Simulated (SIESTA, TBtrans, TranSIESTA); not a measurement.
# Transport through 7 atomic layers of InP(001), P-terminated, between Au(100) leads (relaxed at zero bias, lead layers held), part 4 of 4

Aim: how much does the transmission of 7 atomic layers of InP(001), P-terminated, between Au(100) leads (relaxed at zero bias, lead layers held) hang on the level of theory, and what does each level cost? The current runs along the third cell vector; the first and last atoms are layers of the leads.

SIESTA 5.4.2, TranSIESTA 5.4.2 and TBtrans 5.4.2; PBE, numerical atomic orbitals (DZP), PseudoDojo norm-conserving files converted to PSML; other levels are named step by step (the session's first sound run).

So far, conductance (G₀): step 5 (T(E) at 0 V) 0.120; step 7 (case periodic cell) 0.126; step 9 (case basis SZP, periodic cell) 0.111; step 11 (LDA PseudoDojo norm-conserving, case functional LDA, periodic …) 0.150.

### 13. T(E) at 0 V (run 2)

This step: PBE, numerical atomic orbitals (DZP), PseudoDojo norm-conserving files converted to PSML; Hamiltonian of the periodic cell between leads' self-energies (TBtrans 5.4.2).

TBT.fdf reads:

```
TS.Voltage 0 eV
TBT.HS DEV.TSHS
%block TBT.k
  24 0 0 0.0
  0 24 0 0.0
  0 0 1 0.0
%endblock TBT.k
%block TBT.Contour.line
  from -0.62 eV to 0.62 eV
  delta 0.04 eV
  method mid-rule
%endblock TBT.Contour.line
TBT.T.Bulk true
TBT.DOS.Gf true
TBT.T.Eig 0
TBT.Elecs.Eta 0.0001 eV
%include DEV.fdf
```

Started as:

```bash
OMP_NUM_THREADS=1 mpirun -n 4 tbtrans TBT.fdf > dense.tbt0.out
```

The log of the run:

```text
[set-up: chosen lines alone; mixer, timer, moment and ruler lines and repeats of a warning are left out throughout]
                           *  WELCOME TO TBtrans  *
reinit: Reading from file TBT.fdf
reinit: System Label: DEV
tbt: Number of transport k-points = 290
tbt: Electronic temperature (reference)             =  300.0000 K
tbt: No applied bias
tbt:           >> Electrodes <<
tbt: >> Left
tbt:   Chemical shift                               =    0.000000 eV
tbt:   Electronic temperature                       =  300.000000 K
[...]
tbt:   Electronic temperature                       =  300.000000 K
tbt:   Electrode self-energy imaginary Eta          =  0.1000E-03 eV
ts:              >> TBtrans contour <<
 Left principal cell is perfect!
 Right principal cell is perfect!
Region (17): [A]-device
  [ 9 -- 25 ]
  [ 1 -- 8 ]
  [ 9 -- 14 ]
  [ 26 -- 33 ]
  [ 19 -- 25 ]
Region (4): [TRI] device region
tbt: [memory] sum of electrode and sparse: 10.231 MB
tbt: Estimated file size of DEV.TBT.nc: 20.695 MB
[...]
Currents (ensure entire Fermi function window):
Left -> Right, V [V] / I [A]:  0.00000     V /  0.00000     A
Left -> Right, V [V] / P [W]:  0.00000     V /  0.00000     W
```

Run time: 15 min. Hardware: 4 MPI ranks of Arm Neoverse V2, shared host; peak memory 0.23 GiB.

One spin. Transmission against energy, zero at the Fermi level:

energy (eV), transmission and a bar from the least value:
```
   -0.600      0.114 ###
   -0.560      0.119 ####
   -0.520      0.119 ####
   -0.480      0.118 ####
   -0.440      0.115 ###
   -0.400      0.112 ##
   -0.360      0.106 
   -0.320      0.113 ##
   -0.280      0.115 ###
   -0.240      0.120 ####
   -0.200      0.125 ######
   -0.160      0.118 ####
   -0.120      0.129 #######
   -0.080      0.125 ######
   -0.040      0.123 #####
    0.000      0.129 #######
    0.040      0.126 ######
    0.080      0.126 ######
    0.120      0.132 ########
    0.160      0.133 ########
    0.200      0.138 ##########
    0.240      0.144 ############
    0.280      0.149 #############
    0.320      0.161 #################
    0.360      0.158 ################
    0.400      0.166 ###################
    0.440      0.171 ####################
    0.480      0.176 ######################
    0.520      0.190 ##########################
    0.560      0.196 ############################
    0.600      0.203 ##############################
```

The conductance is 0.126 G0, 5.3 % over that of the case PBE, DZP. Per area that is a resistance of 0.0178 Ω µm², or 16.6 fΩ m² once the contact resistance of the lead's 1.891 channels (thermal mean) is taken off.

### 14. The ladder of levels

This step: transmission of one junction over levels of basis, functional and code, with cost (SIESTA post-processed).

The levels are set side by side. They share one geometry, unless a row names other leads, so they differ by the settings that each row names.

Times from shared hosts. Ladder, by row:

```tsv
level	program	T at E_F, sum over listed spins	conductance (G0)	r.m.s. of T(E) from the first row	core-minutes, all zero-bias steps
PBE, DZP	TBtrans	0.122	0.1199	0	43.79
periodic cell	TBtrans	0.1274	0.1256	0.004245	38.14
basis SZP, periodic cell	TBtrans	0.1154	0.1109	0.02094	14.72
functional LDA, periodic cell	TBtrans	0.1461	0.1504	0.02931	37.23
periodic cell, transverse k mesh 24×24	TBtrans	0.1288	0.1262	0.01141	83.47
```

1e-10 stands for smaller values and for energies where a level's lead has no channel. The transmission by energy, zero at the Fermi level:

```tsv
energy (eV)	PBE, DZP	periodic cell	basis SZP, periodic cell	functional LDA, periodic cell	periodic cell, transverse k mesh …
-0.600	0.0904	0.0937	0.0968	0.102	0.114
-0.520	0.105	0.103	0.0988	0.114	0.119
-0.440	0.107	0.110	0.113	0.124	0.115
-0.360	0.121	0.126	0.124	0.140	0.106
-0.240	0.130	0.136	0.130	0.154	0.120
-0.200	0.137	0.140	0.110	0.161	0.125
-0.160	0.119	0.122	0.103	0.155	0.118
-0.080	0.111	0.117	0.102	0.145	0.125
0.000	0.122	0.127	0.115	0.146	0.129
0.080	0.123	0.129	0.109	0.162	0.126
0.160	0.139	0.142	0.129	0.162	0.133
0.240	0.153	0.153	0.132	0.188	0.144
0.360	0.173	0.172	0.141	0.215	0.158
0.440	0.177	0.174	0.144	0.212	0.171
0.520	0.187	0.182	0.150	0.221	0.190
0.600	0.204	0.198	0.163	0.237	0.203
```

### 15. Results

```yaml
conductance_pbe_dzp: 0.120 G₀
conductance_periodic_cell: 0.126 G₀
conductance_basis_szp_periodic_cell: 0.111 G₀
conductance_functional_lda_periodic_cell: 0.150 G₀
conductance_periodic_cell_transverse_k_mesh_24x24: 0.126 G₀
largest_force_component_left_on_a_free_atom_in_the_relaxation_shown_at_its_settings: 0.0689 eV/Å
```

**Reading.** The conductance is 0.120 G0 by PBE, DZP and spans 0.111 (basis SZP, periodic cell) to 0.150 G0 (functional LDA, periodic cell) over the 5 levels of the ladder counted here; side tests aren't counted. So the choice matters moderately. In the case PBE, DZP the junction passes 6.3 % of what the lead's channels allow. Among rungs that give a conductance the cost spans 15 to 83 core-minutes on shared hosts, where costs within about 30 % count as alike and the number of cycles enters too; among the ladder's rungs the cheapest within 10 % of the conductance by PBE, DZP is basis SZP, periodic cell, a match at the Fermi level that need not hold over the whole curve. T(E) is not on one transverse mesh throughout (12×12 and 24×24), so differences between cases hold the meshes' errors too. TranSIESTA warns that the electrodes have fewer than the 20 k-points along the current that it recommends. The first level has open boundaries; rungs on a periodic cell are best compared with each other, since against an open run the change of boundary enters too. The barrier is strained to the lead's lattice, with one termination and registry; semilocal functionals give it too small a gap. Spin-orbit coupling is left out. Of the session's 17 records, 4 are not shown: repeated electrode runs and relaxations, cycles of the same form as earlier ones, some side tests of settings, or summaries that rest on unsound runs.

[Logs are printed without paths, hosts, clocks, repeated set-up lines and the standing remarks that a program may print on its own settings, such as how far it seeks lower states.]

[Hosts, paths, dates, database ids (printed as entryN), source tags and the programs' standing remarks are cut or masked in the printed files.]

[The hand estimate by Mott's formula is printed only where it lies within 25 % of the full integral.]
